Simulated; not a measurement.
# Calculated records

### SnCl3: relaxing a made-up structure

It takes space group Pm-3m (No. 221, cubic). The conventional cell has a = 5.168 Å, b = 5.168 Å, c = 5.168 Å, α = 90.00°, β = 90.00°, γ = 90.00°. Sn has 6 Cl at 2.58 Å nearest. Nearest to Cl lie 2 Sn at 2.58 Å. Farther neighbours and most contacts between anions are not listed.

```
Sn Cl
1.0
     5.16825    0.00000    0.00000
     0.00000    5.16825    0.00000
     0.00000    0.00000    5.16825
Sn Cl
1 3
Direct
  0.00000 0.00000 0.00000
  0.00000 0.50000 0.00000
  0.00000 0.00000 0.50000
  0.50000 0.00000 0.00000
```

```
method               : DFT, r2SCAN, plane-wave PAW, files of the set soft_1, scalar-relativistic, no spin, cell and ions relaxed at zero pressure; PAW set soft_1
program              : unnamed code
settings             : cutoff 500 eV, 5×5×5 k-mesh, Fermi-Dirac occupations, smearing width 0.05 eV, PAW set soft 1
cost                 : 1 run, 7.1 s in all on 4 threads of Arm Neoverse V1, shared host (the runs of this entry)
notes                : This run has no spin polarisation although its electron count is odd.
space group, relaxed : Pm-3m
conventional cell    : a = 5.168, b = 5.168, c = 5.168 Å; α = 90.0°, β = 90.0°, γ = 90.0°
volume per atom      : 34.51 Å³ (guess 35.48)
```

SnCl3 relaxes to Pm-3m with a = 5.168, b = 5.168 and c = 5.168 Å. The guessed volume was 3 % too large.

[Logs are printed without paths, hosts, clocks, repeated set-up lines and the standing remarks that a program may print on its own settings, such as how far it seeks lower states.]

[Hosts, paths, dates, database ids (printed as entryN), source tags and the programs' standing remarks are cut or masked in the printed files.]
